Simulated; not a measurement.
## Lattice dynamics of (SrS)2(CaSe)2 [001] superlattice, started as rocksalt type

Aim: the vibrations of (SrS)2(CaSe)2 [001] superlattice, started as rocksalt type, their spectra, and whether the structure is stable.

Method: DFT PBEsol, scalar-relativistic, plane waves, PAW.

The structure was built from a prototype and need not be the compound's stable phase.

## Step 1: The structure

Symmetry: P4/nmm, No. 129, tetragonal system. Conventional cell: a = 4.221 Å, b = 4.221 Å, c = 11.940 Å, α = 90.00°, β = 90.00°, γ = 90.00°. Nearest to Ca lie 5 Se at 2.98 to 2.99 Å and 1 S at 2.98 Å. Nearest to S lie 1 Ca at 2.98 Å and 5 Sr at 2.98 Å. Se has 5 Ca at 2.98 to 2.99 Å and 1 Sr at 2.98 Å nearest. Nearest to Sr lie 1 Se at 2.98 Å and 5 S at 2.98 Å. Farther neighbours and most contacts between anions are not listed.

## Step 2: Relaxation

Harmonic phonons are second derivatives at a point where the forces vanish, and they are wanted at zero stress, so atoms and cell are relaxed first.

The input, input.yaml:

```yaml
crystal:
  lattice:
    - [2.985, 2.985, 0.0]
    - [-2.985, 2.985, 0.0]
    - [0.0, 0.0, 11.94]
  atoms:
    - { symbol: Ca, position: [0.0, 0.0, 0.5] }
    - { symbol: Ca, position: [0.5, 0.5, 0.75] }
    - { symbol: S, position: [0.5, 0.5, 0.0] }
    - { symbol: S, position: [0.0, 0.0, 0.25] }
    - { symbol: Se, position: [0.5, 0.5, 0.5] }
    - { symbol: Se, position: [0.0, 0.0, 0.75] }
    - { symbol: Sr, position: [0.0, 0.0, 0.0] }
    - { symbol: Sr, position: [0.5, 0.5, 0.25] }
kpoints:
  mp_grid: { grid: [6, 6, 2] }
hamiltonian:
  xc: pbesol
scf:
  occupations: { method: gaussian, width: 0.02 }
output:
  forces: true
  stress: true
  eigenvalues: true
  write_density: true
  write_potential: true
  elf: true
  volumetric_format: npy
relax:
  adjacent_minimum: "off"
  f_tol: 0.005
  max_steps: 80
  cell: { stress_tol: 0.05 }
```

Run with:

```console
$ dft run input.yaml --threads 8 --pin off --max-ram 14336MiB --backend cpu --events-out ev --progress --plain --runs-dir out
```

Numbers of over 12 decimals in the logs are rounded to 6 here.

The log of the run:

```text
Engine: dft, aarch64-unknown-linux-gnu
Pseudopotentials: kind: paw
Pseudopotential: Ca, paw, valence charge 10, recommended cutoff 420 eV (normal), Ca.paw
Pseudopotential: S, paw, valence charge 6, recommended cutoff 420 eV (normal), S.paw
Pseudopotential: Se, paw, valence charge 16, recommended cutoff 420 eV (normal), Se.paw
Pseudopotential: Sr, paw, valence charge 10, recommended cutoff 420 eV (normal), Sr.paw
Functional definition: PBEsol
  exchange = pbesol_x
  correlation = pbesol_c
Crystal: 8 atoms, lattice volume = 212.776 Å³
Basis set: ecut = 420 eV, 4115 PW (Γ), exchange–correlation on 60×60×160 points (8 copies of the dense FFT grid, shifted against one another)
Bands: 51, of which v1, the nominal top of the filled ones, is band 42 counted from 1 (41 counted from 0)
Symmetry: 16 space group operations
Space group: P4/nmm (ITA 129), of the structure as read, at distance tolerance 6.0e-5 Å
k-points: 20 of 72
Non-local potential: Ca, projectors of the file, l = 0: 3, l = 1: 2, l = 2: 2
Non-local potential: S, projectors of the file, l = 0: 2, l = 1: 2, l = 2: 2
Non-local potential: Se, projectors of the file, l = 0: 2, l = 1: 2, l = 2: 3, l = 3: 1
Non-local potential: Sr, projectors of the file, l = 0: 3, l = 1: 2, l = 2: 2
PAW form: soft (Blöchl's): semilocal exchange-correlation on the pseudo side does not see the compensation charge
PAW frozen core: Ca, regenerated for the run's functional, and the local potential with it (the file was generated under x = pbe(κ = 0.804, μ = 0.219515), c = pbe(β = 0.066725))
PAW frozen core: S, regenerated for the run's functional, and the local potential with it (the file was generated under x = pbe(κ = 0.804, μ = 0.219515), c = pbe(β = 0.066725))
PAW frozen core: Se, regenerated for the run's functional, and the local potential with it (the file was generated under x = pbe(κ = 0.804, μ = 0.219515), c = pbe(β = 0.066725))
PAW frozen core: Sr, regenerated for the run's functional, and the local potential with it (the file was generated under x = pbe(κ = 0.804, μ = 0.219515), c = pbe(β = 0.066725))
PAW one-centre angular grid: Ca, 110 points (default); XC on 64 Gauss nodes
PAW one-centre angular grid: S, 110 points (default); XC on 64 Gauss nodes
PAW one-centre angular grid: Se, 590 points (default); XC on 64 Gauss nodes
PAW one-centre angular grid: Sr, 110 points (default); XC on 64 Gauss nodes
Initial density: superposition of atomic densities (neutral atoms: chi_scale 0, normalization atom), corrected by the library's trained network
Initial wavefunctions: pseudopotential atomic-orbital guess
Functional: x = pbesol(κ = 0.804, μ = 0.123457), c = pbesol(β = 0.046)
SCF iter   1: F=—  HF=-23206.999093 eV  |F-HF|=—  |Δ(HF+E_count)|=         —  Δρ=3.68e-3  dr2=5.74e-2  ethr=1.77e-3  ⟨swp⟩=13.7  Hψ=6117  notcnv=0  defer=1
preconditioner: auto → Resta (q_TF=auto, 2.337 Å⁻¹)  ε∞=3.2  [insulator: Δε(μ)=2.055 eV  Ē_g=11.433 eV  σ=0.020 eV  W_gap=1.00  n_scr=48 (ndim 8)  ℏωp=16.9 eV  f_vac=0.000  D(μ)=0.00/eV (n_scr^D=0)  ε∞_Penn≈3.2]
SCF iter   2: F=—  HF=-23206.986607 eV  |F-HF|=—  |Δ(HF+E_count)|=   1.25e-2  Δρ=1.45e-3  dr2=6.76e-3  ethr=6.83e-5  ⟨swp⟩=2.9  Hψ=1627  notcnv=0  defer=77
SCF iter   3: F=—  HF=-23206.985432 eV  |F-HF|=—  |Δ(HF+E_count)|=   1.17e-3  Δρ=5.12e-4  dr2=5.80e-4  ethr=8.05e-6  ⟨swp⟩=2.0  Hψ=1324  notcnv=0  defer=77
SCF iter   4: F=—  HF=-23206.985488 eV  |F-HF|=—  |Δ(HF+E_count)|=   5.58e-5  Δρ=1.55e-4  dr2=6.30e-5  ethr=6.91e-7  ⟨swp⟩=2.0  Hψ=1238  notcnv=0  defer=77
SCF iter   5: F=—  HF=-23206.985525 eV  |F-HF|=—  |Δ(HF+E_count)|=   3.73e-5  Δρ=3.25e-5  dr2=2.07e-6  ethr=7.50e-8  ⟨swp⟩=2.0  Hψ=1217  notcnv=0  defer=77
SCF iter   6: F=—  HF=-23206.985527 eV  |F-HF|=—  |Δ(HF+E_count)|=   2.12e-6  Δρ=9.19e-6  dr2=1.77e-7  ethr=2.47e-9  ⟨swp⟩=2.0  Hψ=1783  notcnv=0  defer=77
SCF iter   7: F=-23206.985527 eV  HF=-23206.985527 eV  |F-HF|=1.22e-8  |Δ(HF+E_count)|=   1.91e-9  Δρ=3.13e-6  dr2=2.80e-8  ethr=1.19e-10  ⟨swp⟩=17.7  Hψ=8624  notcnv=0
SCF 1 converged in 7 iterations: F = -23206.985527 eV  dr2 = 2.80e-8
  greatest PAW one-centre occupation: 1.000 electrons in one spin orbital (limit 2), on the Se atom at site 5 (counted from 0), in its partial waves of l = 2
relax step   1: F+E_penalty+E_count = -23206.98552749 eV  Δ(F+E_penalty+E_count) = +0.000e0 eV  max|allowed force component| = 4.071e-1 eV/Å  Δτ_max = 0.0000 Å  P = -1.130 GPa  Ω = 212.776 Å³  (7 SCF iters, dr2 threshold 1.00e-7 eV, accepted)
Crystal: 8 atoms, lattice volume = 205.103 Å³
Basis set: ecut = 420 eV, 3959 PW (Γ), exchange–correlation on 60×60×160 points (8 copies of the dense FFT grid, shifted against one another)
Initial density: handed on by an earlier stage of this run
Initial wavefunctions: those handed on with the density
iter 1 solved again at ethr=3.31e-4 eV; its pass at ethr=3.10e-3 eV (dr2=2.78e-1 eV) is discarded
SCF iter   1: F=—  HF=-23207.052386 eV  |F-HF|=—  |Δ(HF+E_count)|=         —  Δρ=1.01e-2  dr2=2.86e-1  ethr=3.31e-4  ⟨swp⟩=2.2  Hψ=5554  notcnv=0
preconditioner: auto → Resta (q_TF=auto, 2.351 Å⁻¹)  ε∞=3.2  [insulator: Δε(μ)=1.417 eV  Ē_g=11.670 eV  σ=0.020 eV  W_gap=1.00  n_scr=48 (ndim 8)  ℏωp=17.2 eV  f_vac=0.000  D(μ)=0.00/eV (n_scr^D=0)  ε∞_Penn≈3.2]
SCF iter   2: F=—  HF=-23206.968414 eV  |F-HF|=—  |Δ(HF+E_count)|=   8.40e-2  Δρ=3.88e-3  dr2=2.37e-2  ethr=3.31e-4  ⟨swp⟩=3.9  Hψ=1773  notcnv=0  defer=1
SCF iter   3: F=—  HF=-23206.960895 eV  |F-HF|=—  |Δ(HF+E_count)|=   7.52e-3  Δρ=1.09e-3  dr2=2.19e-3  ethr=2.83e-5  ⟨swp⟩=3.8  Hψ=2166  notcnv=0  defer=27
SCF iter   4: F=—  HF=-23206.961119 eV  |F-HF|=—  |Δ(HF+E_count)|=   2.24e-4  Δρ=2.76e-4  dr2=1.55e-4  ethr=2.61e-6  ⟨swp⟩=2.9  Hψ=2047  notcnv=0  defer=27
SCF iter   5: F=—  HF=-23206.961105 eV  |F-HF|=—  |Δ(HF+E_count)|=   1.39e-5  Δρ=1.00e-4  dr2=1.84e-5  ethr=1.84e-7  ⟨swp⟩=2.0  Hψ=1841  notcnv=0  defer=27
SCF iter   6: F=—  HF=-23206.961103 eV  |F-HF|=—  |Δ(HF+E_count)|=   2.05e-6  Δρ=2.32e-5  dr2=1.39e-6  ethr=2.20e-8  ⟨swp⟩=2.0  Hψ=1830  notcnv=0  defer=27
SCF iter   7: F=-23206.961104 eV  HF=-23206.961104 eV  |F-HF|=1.10e-7  |Δ(HF+E_count)|=   8.90e-7  Δρ=8.18e-6  dr2=1.43e-7  ethr=9.52e-10  ⟨swp⟩=16.4  Hψ=8704  notcnv=0
SCF 2 converged in 7 iterations: F = -23206.961104 eV  dr2 = 1.43e-7
relax step   2: F+E_penalty+E_count = -23206.96110425 eV  Δ(F+E_penalty+E_count) = +2.442e-2 eV  max|allowed force component| = 5.367e-1 eV/Å  Δτ_max = 0.1210 Å  P = +0.615 GPa  Ω = 205.103 Å³  energy of the carried Pulay correction = +2.223e-4 eV  (7 SCF iters, dr2 threshold 8.00e-7 eV, rejected (line search))
[...]
SCF iter   2: F=—  HF=-23207.052078 eV  |F-HF|=—  |Δ(HF+E_count)|=   2.41e-2  Δρ=2.12e-3  dr2=7.88e-3  ethr=9.82e-5  ⟨swp⟩=4.1  Hψ=1784  notcnv=0
SCF iter   3: F=—  HF=-23207.049617 eV  |F-HF|=—  |Δ(HF+E_count)|=   2.46e-3  Δρ=5.70e-4  dr2=6.71e-4  ethr=9.38e-6  ⟨swp⟩=3.5  Hψ=2098  notcnv=0
SCF iter   4: F=—  HF=-23207.049653 eV  |F-HF|=—  |Δ(HF+E_count)|=   3.59e-5  Δρ=1.35e-4  dr2=3.65e-5  ethr=7.98e-7  ⟨swp⟩=2.5  Hψ=1911  notcnv=0
SCF iter   5: F=—  HF=-23207.049706 eV  |F-HF|=—  |Δ(HF+E_count)|=   5.30e-5  Δρ=3.51e-5  dr2=3.58e-6  ethr=4.35e-8  ⟨swp⟩=2.0  Hψ=1912  notcnv=0
SCF iter   6: F=—  HF=-23207.049634 eV  |F-HF|=—  |Δ(HF+E_count)|=   7.26e-5  Δρ=1.15e-5  dr2=3.88e-7  ethr=4.26e-9  ⟨swp⟩=2.0  Hψ=1860  notcnv=0
SCF iter   7: F=—  HF=-23207.049634 eV  |F-HF|=—  |Δ(HF+E_count)|=   6.90e-8  Δρ=4.89e-6  dr2=5.65e-8  ethr=4.62e-10  ⟨swp⟩=2.0  Hψ=1860  notcnv=0
SCF iter   8: F=—  HF=-23207.049634 eV  |F-HF|=—  |Δ(HF+E_count)|=   4.26e-8  Δρ=1.46e-6  dr2=7.09e-9  ethr=6.73e-11  ⟨swp⟩=2.0  Hψ=1860  notcnv=0
SCF iter   9: F=—  HF=-23207.049634 eV  |F-HF|=—  |Δ(HF+E_count)|=   2.46e-9  Δρ=2.95e-7  dr2=1.84e-10  ethr=8.44e-12  ⟨swp⟩=2.2  Hψ=1554  notcnv=0
SCF iter  10: F=-23207.049634 eV  HF=-23207.049634 eV  |F-HF|=7.28e-12  |Δ(HF+E_count)|=  1.56e-10  Δρ=7.34e-8  dr2=1.28e-11  ethr=1.00e-12  ⟨swp⟩=10.2  Hψ=5644  notcnv=0
SCF 3 converged in 10 iterations: F = -23207.049634 eV  dr2 = 1.28e-11
relax step   3: F+E_penalty+E_count = -23207.04963378 eV  Δ(F+E_penalty+E_count) = -6.411e-2 eV  max|allowed force component| = 5.367e-2 eV/Å  Δτ_max = 0.0589 Å  P = -0.130 GPa  Ω = 208.089 Å³  energy of the carried Pulay correction = +1.348e-4 eV  (10 SCF iters, accepted)
[...]
relax step   4: F+E_penalty+E_count = -23207.05074587 eV  Δ(F+E_penalty+E_count) = -1.112e-3 eV  max|allowed force component| = 2.747e-2 eV/Å  Δτ_max = 0.0102 Å  P = -0.019 GPa  Ω = 207.627 Å³  energy of the carried Pulay correction = +1.483e-4 eV  (5 SCF iters, dr2 threshold 2.72e-7 eV, accepted)
[...]
relax step   5: F+E_penalty+E_count = -23207.05100163 eV  Δ(F+E_penalty+E_count) = -2.558e-4 eV  max|allowed force component| = 7.165e-3 eV/Å  Δτ_max = 0.0059 Å  P = +0.014 GPa  Ω = 207.500 Å³  energy of the carried Pulay correction = +1.520e-4 eV  (5 SCF iters, dr2 threshold 4.72e-8 eV, accepted)
[...]
relax step   6: F+E_penalty+E_count = -23207.05106584 eV  Δ(F+E_penalty+E_count) = -6.421e-5 eV  max|allowed force component| = 8.371e-4 eV/Å  Δτ_max = 0.0019 Å  P = +0.002 GPa  Ω = 207.546 Å³  energy of the carried Pulay correction = +1.506e-4 eV  (5 SCF iters, dr2 threshold 3.21e-9 eV, accepted)
Initial wavefunctions: pseudopotential atomic-orbital guess (no wavefunctions were taken with the density)
iter 1 solved again at ethr=5.90e-7 eV; its pass at ethr=3.10e-3 eV (dr2=4.96e-4 eV) is discarded
SCF iter   1: F=—  HF=-23207.050885 eV  |F-HF|=—  |Δ(HF+E_count)|=         —  Δρ=9.31e-6  dr2=3.13e-8  ethr=5.90e-7  ⟨swp⟩=3.7  Hψ=8831  notcnv=0
eigensolver tolerance schedule: the retry pair's looser diagonalisation over-reported the residual by 15854.22 of it (diagonalisation noise at an unbounded share of the residual, at the tolerance the schedule requests for it); recorded, not acted on — ethr = c·dr2/N_el stays at c = 1.0e-1
preconditioner: auto → Resta (q_TF=auto, 2.346 Å⁻¹)  ε∞=3.2  [insulator: Δε(μ)=1.981 eV  Ē_g=11.621 eV  σ=0.020 eV  W_gap=1.00  n_scr=48 (ndim 8)  ℏωp=17.1 eV  f_vac=0.000  D(μ)=0.00/eV (n_scr^D=0)  ε∞_Penn≈3.2]
SCF iter   2: F=—  HF=-23207.050914 eV  |F-HF|=—  |Δ(HF+E_count)|=   2.97e-5  Δρ=5.18e-6  dr2=1.49e-8  ethr=3.72e-11  ⟨swp⟩=4.0  Hψ=3026  notcnv=0
SCF iter   3: F=—  HF=-23207.050914 eV  |F-HF|=—  |Δ(HF+E_count)|=   1.78e-8  Δρ=1.99e-6  dr2=1.82e-9  ethr=1.77e-11  ⟨swp⟩=2.0  Hψ=1340  notcnv=0
SCF iter   4: F=—  HF=-23207.050914 eV  |F-HF|=—  |Δ(HF+E_count)|=   2.83e-9  Δρ=2.92e-7  dr2=8.57e-11  ethr=2.17e-12  ⟨swp⟩=2.0  Hψ=1860  notcnv=0
SCF iter   5: F=-23207.050914 eV  HF=-23207.050914 eV  |F-HF|=3.64e-12  |Δ(HF+E_count)|=  2.18e-11  Δρ=5.06e-8  dr2=5.42e-12  ethr=1.00e-12  ⟨swp⟩=8.7  Hψ=5181  notcnv=0
SCF 7 converged in 5 iterations: F = -23207.050914 eV  dr2 = 5.42e-12
relax step   7: F+E_penalty+E_count = -23207.05091426 eV  Δ(F+E_penalty+E_count) = +1.516e-4 eV  max|allowed force component| = 8.375e-4 eV/Å  Δτ_max = 0.0000 Å  P = +0.002 GPa  Ω = 207.546 Å³  stress off target by 6.11e-3 GPa  SCF on the basis re-selected at this cell (its energy is not comparable with the rows above)  (5 SCF iters)
basis re-selected at this cell: Δ(F+E_penalty+E_count) = +1.516e-4 eV, ΔP = +0.000 GPa vs the last step (what re-selecting the basis moved, of the pressure what is left beyond the Pulay correction that the steps carried, after the strain that the cell walked since its last selection, with what the two solves' SCF thresholds leave and, on support functions, any second-order correction that the steps lacked; it is no m [...]
SCF converged after 5 iterations
Free energy (F): -23207.050914 eV
Harris-Foulkes:  -23207.050914 eV  (|F-HF|=3.64e-12)
Internal energy: -23207.050914 eV  (E = F + TS)
E sigma→0 (E₀):  -23207.050914 eV
Fermi energy:    7.667539 eV
--- Per-component energies (eV) ---
  E_band       = -1202.795757
  E_kinetic    = 1504.336890
  E_local      = -9253.162557  (includes V_loc(G=0)·N_el)
  E_nonlocal   = -594.608329
  E_hartree    = 3984.004105
  E_xc         = -1019.787183
  E_vxc        = -1042.434013  (∫ρ·V_xc dr)
  E_paw        = -11865.408986  (= ΣΔE_a)
  E_vpaw       = 215.065190  (= ΣTr[D̂ρ^β])
  E_aug_tail   = -0.001175  (compensation charges beyond the density's cutoff)
  E_ewald      = -5965.070761
  E_core_change = 2.647083  (= ΣΔE_core)
  E_smearing   = -0.000000  (= −TS)
  E_closure    = -0.000000  (closes the sum)
  Σ components = -23207.050914   (vs F -23207.050914, Δ=0.00e0)
--- Forces (eV/Å), atoms counted from 1 ---
  atom   1  Ca     0.00000000     0.00000000     0.00083754
  atom   2  Ca     0.00000000     0.00000000    -0.00083754
  atom   3  S      0.00000000     0.00000000     0.00079471
  atom   4  S      0.00000000     0.00000000    -0.00079471
  atom   5  Se    -0.00000000     0.00000000     0.00063120
  atom   6  Se    -0.00000000     0.00000000    -0.00063120
  atom   7  Sr     0.00000000     0.00000000     0.00049213
  atom   8  Sr     0.00000000     0.00000000    -0.00049213
  max |Σ_I F_I| component: 1.08e-19 eV/Å
--- Stress (GPa, compression-positive) ---
        0.005513      -0.000000       0.000000
       -0.000000       0.005513       0.000000
        0.000000       0.000000      -0.006112
  P = ⅓ Tr σ = 0.0016 GPa (0.016 kbar)
--- Band table (eV; the first three rows and the last of 20) ---
  k-point 0: bands = [... 38 lower, 6.0924, 6.6051, 6.6768, 6.6768, 8.6582, 9.4261, 9.4504, 10.0366, ... 5 higher]
  k-point 1: bands = [... 38 lower, 6.2325, 6.2325, 6.5988, 6.5988, 8.7904, 8.9495, 10.1493, 10.1936, ... 5 higher]
  k-point 2: bands = [... 38 lower, 5.9157, 5.9308, 6.3970, 6.4459, 9.3370, 9.9803, 10.0006, 10.5716, ... 5 higher]
  k-point 19: bands = [... 38 lower, 5.5430, 5.5430, 5.5818, 5.5818, 9.3859, 9.3859, 9.5771, 9.5771, ... 5 higher]
--- Relaxed structure (6 steps of the walk, 5 accepted, 1 SCFs on fresh bases) ---
  F+E_penalty+E_count = -23207.05091426 eV   max|allowed force component| = 8.375e-4 eV/Å   (the final SCF, on the basis selected at the relaxed cell)
  cell:  # Å, volume = 207.5464 Å³
    - [2.961083, 2.961083, 0.0]
    - [-2.961083, 2.961083, 0.0]
    - [0.0, 0.0, 11.835432]
  atoms:
    - { symbol: Ca, position: [0, 0, 0.497915] }
    - { symbol: Ca, position: [0.5, 0.5, 0.752085] }
    - { symbol: S, position: [0.5, 0.5, -0.00426204] }
    - { symbol: S, position: [0, 0, 0.254262] }
    - { symbol: Se, position: [0.5, 0.5, 0.504662] }
    - { symbol: Se, position: [0, 0, 0.745338] }
    - { symbol: Sr, position: [0, 0, 0.000914093] }
    - { symbol: Sr, position: [0.5, 0.5, 0.249086] }
```

It took 28 s on 8 threads of Arm Neoverse N1, shared host; peak memory 0.91 GiB.

Relaxation path:

```
step  energy less that of the first step (eV)  largest force component (eV/Å)  pressure (GPa)  volume (Å³)
   1                                   0.0000                          0.4071           -1.13       212.78
   2                                   0.0244                          0.5367            0.61       205.10
   3                                  -0.0641                          0.0537           -0.13       208.09
   4                                  -0.0652                          0.0275           -0.02       207.63
   5                                  -0.0655                          0.0072            0.01       207.50
   6                                  -0.0655                          0.0008            0.00       207.55
  7*                                  -0.0654                          0.0008            0.00       207.55
```

Relaxation steps marked * repeat the geometry before them on a plane-wave basis chosen anew for their cell, so energy and pressure can jump there. Relaxation step 2 was tried and not accepted.

The run keeps the 16 symmetry operations that it works with, so distortions that break them were not tested.

```
conventional cell, symmetrised  before   after  change
                         a (Å)   4.221   4.188  -0.8 %
                         b (Å)   4.221   4.188  -0.8 %
                         c (Å)  11.940  11.835  -0.9 %
              volume (Å³/atom)   26.60   25.94  -2.5 %
```

The atoms that moved most (Å, as changes of fractional coordinates times the final cell):

```
atom     dx     dy      dz  length
 Se6  0.000  0.000  -0.055   0.055
 Se5  0.000  0.000   0.055   0.055
  S4  0.000  0.000   0.050   0.050
  S3  0.000  0.000  -0.050   0.050
 Ca1  0.000  0.000  -0.025   0.025
 Ca2  0.000  0.000   0.025   0.025
 Sr7  0.000  0.000   0.011   0.011
 Sr8  0.000  0.000  -0.011   0.011
```

Numbers from this step:

- pressure: 0.001638 GPa
- gap on the k-mesh: 1.981 eV
- volume per atom: 25.94 Å³
- direct gap on mesh: 1.981 eV

Valence density in the ac plane at fractional y = 0.000, with atoms of Ca and S and Se and Sr within 0.2 Å of it. It is the smooth field of the valence electrons, not physical close to the nuclei.

Values in e/Å³, 24 rows by 14 columns, each cell a mean:
```
 2  2  2  1  0  0  0  0  0  0  0  1  2  2
 1  1  0  0  0  0  0  0  0  0  0  0  1  1
 0  0  0  0  0  0  0  0  0  0  0  0  0  0
 0  0  0  0  0  0  0  0  0  0  0  0  0  0
 3  2  1  0  0  0  0  0  0  0  0  0  1  2
26 12  2  1  0  0  0  0  0  0  0  1  4 16
20 10  2  1  0  0  0  0  0  0  0  1  3 13
 2  1  1  0  0  0  0  0  0  0  0  0  1  1
 0  0  0  0  0  0  0  0  0  0  0  0  0  0
 0  0  0  0  0  0  0  0  0  0  0  0  0  0
 2  2  1  0  0  0  0  0  0  0  0  0  1  2
 6  5  2  1  0  0  0  0  0  0  0  1  3  5
 5  4  2  0  0  0  0  0  0  0  0  1  2  4
 1  1  0  0  0  0  0  0  0  0  0  0  1  1
 0  0  0  0  0  0  0  0  0  0  0  0  0  0
 0  0  0  0  0  0  0  0  0  0  0  0  0  0
 1  1  1  0  0  0  0  0  0  0  0  0  1  1
 0  1  1  1  0  0  0  0  0  0  0  1  1  1
 1  1  1  1  0  0  0  0  0  0  0  1  1  1
 1  1  0  0  0  0  0  0  0  0  0  0  1  1
 0  0  0  0  0  0  0  0  0  0  0  0  0  0
 0  0  0  0  0  0  0  0  0  0  0  0  0  0
 2  2  1  0  0  0  0  0  0  0  0  0  1  2
 2  3  2  1  0  0  0  0  0  0  0  1  2  2
```
Columns run along a (4.2 Å), rows up along c (11.8 Å). Atoms in or near the plane, at fractional coordinates: Ca at (0.00, 0.50), S at (0.00, 0.25), Se at (0.00, 0.75), Sr at (0.00, 0.00).

ELF in the ac plane at fractional y = 0.000, with atoms of Ca and S and Se and Sr within 0.2 Å of it. It is the smooth field of the valence electrons, not physical close to the nuclei.

Ten even steps from '0' (0.02) to '9' (0.86), each cell a mean:
```
58971000003897
88520000000378
21100000000111
77764200025677
88997510258998
25898610379974
35898510368975
89987400148899
77652100013567
21000000000011
98510000000279
99950000001699
99840000001699
76300000000147
22110000000112
98874100025788
89997400158998
04998510269982
47998510269996
99986300147999
44331000012344
43100000000024
99850000002699
16982000004994
```
Columns run along a (4.2 Å), rows up along c (11.8 Å). Atoms in or near the plane, at fractional coordinates: Ca at (0.00, 0.50), S at (0.00, 0.25), Se at (0.00, 0.75), Sr at (0.00, 0.00).

(Part 1 of 3 ends here.)

[Logs are printed without paths, hosts, clocks, repeated set-up lines and the standing remarks that a program may print on its own settings, such as how far it seeks lower states.]

[Hosts, paths, dates, database ids (printed as entryN), source tags and the programs' standing remarks are cut or masked in the printed files.]
